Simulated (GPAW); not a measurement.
# Ga chain with one Al atom in line: current against bias, fitted and tested on a withheld row

System: Ga chain with one Al atom in line, 10 Ga and 1 Al in the cell. Cell as run: a = 9.000, b = 9.000, c = 27.864 Å, angles 90.0, 90.0, 90.0°, 11 atoms. From the study “Ballistic transport through a Ga chain with one Al atom in line, cheap and dear”.

Method: GPAW LCAO, PAW setups; Landauer transmission from Green's functions with principal layers (ASE), zero bias; GPAW LCAO, PAW setups; Landauer transmission from Green's functions with principal layers (ASE), zero bias (GPAW 26.7.0). Settings shared by all rows: DZP basis, PBE, grid spacing 0.2 Å, smearing width 0.1 eV, energies (-3, 3, 0.075) eV, broadening 0.0001 eV, 1×1×3 SCF mesh, 15 k-points along the leads, period 7.65 Å, temperature 300 K. The geometry was built from estimated bond lengths and not relaxed, so the numbers describe this model structure. The run had no spin polarisation, so a magnetic state, which chains and small molecules with open shells often have, wasn't tested. The currents use the zero-bias T(E) throughout, which holds only while the bias is small against the distance to the nearest feature.

Current through one cell, from the zero-bias transmission. not self-consistent under bias; the bias window is split evenly.

The table, with one value held back:

```tsv
bias (V)	current (μA)
0.1	22.2
0.2	44.4
0.5	?
1	183.9
1.5	258.2
2	332.6
```

Q: Fit the rows given and predict the current at bias = 0.5 V.

**Law.** With a transmission fixed at zero bias and a window split evenly, the current is odd in the bias: the first term is the conductance and the next ones follow the change of the transmission across the window. In symbols, I = c1 V + c3 V³ + c5 V⁵, with current in μA.

**Fit.** Least squares on 5 rows gives c1 = 204.377, c3 = -21.271 and c5 = 2.9439.

```tsv
bias (V)	computed	fit	computed − fit
0.1	22.2	20.42	1.78
0.2	44.4	40.71	3.69
1	183.9	186.05	-2.15
1.5	258.2	257.13	1.07
2	332.6	332.79	-0.19
```

In this fit the linear term is a conductance of 2.64 G₀ (G₀ = 77.48 μS).

**Prediction.** At bias = 0.5 V the law predicts 99.62 μA. The computed value is 107.0 μA, 7.38 above the prediction (7.4 % of it). The row lies between fitted rows, so this is an interpolation. The miss is 3.5 times the rms residual of the fit, 2.13.

Run time: 61 s on 1 thread of Arm Neoverse N1, shared host (GPAW, transmission, PBE, LCAO, AlGa10, 11 atoms, k-mesh 1×1×3, basis dzp, transverse mesh 1×1).

[Logs are printed without paths, hosts, clocks, repeated set-up lines and the standing remarks that a program may print on its own settings, such as how far it seeks lower states.]

[Hosts, paths, dates, database ids (printed as entryN), source tags and the programs' standing remarks are cut or masked in the printed files.]
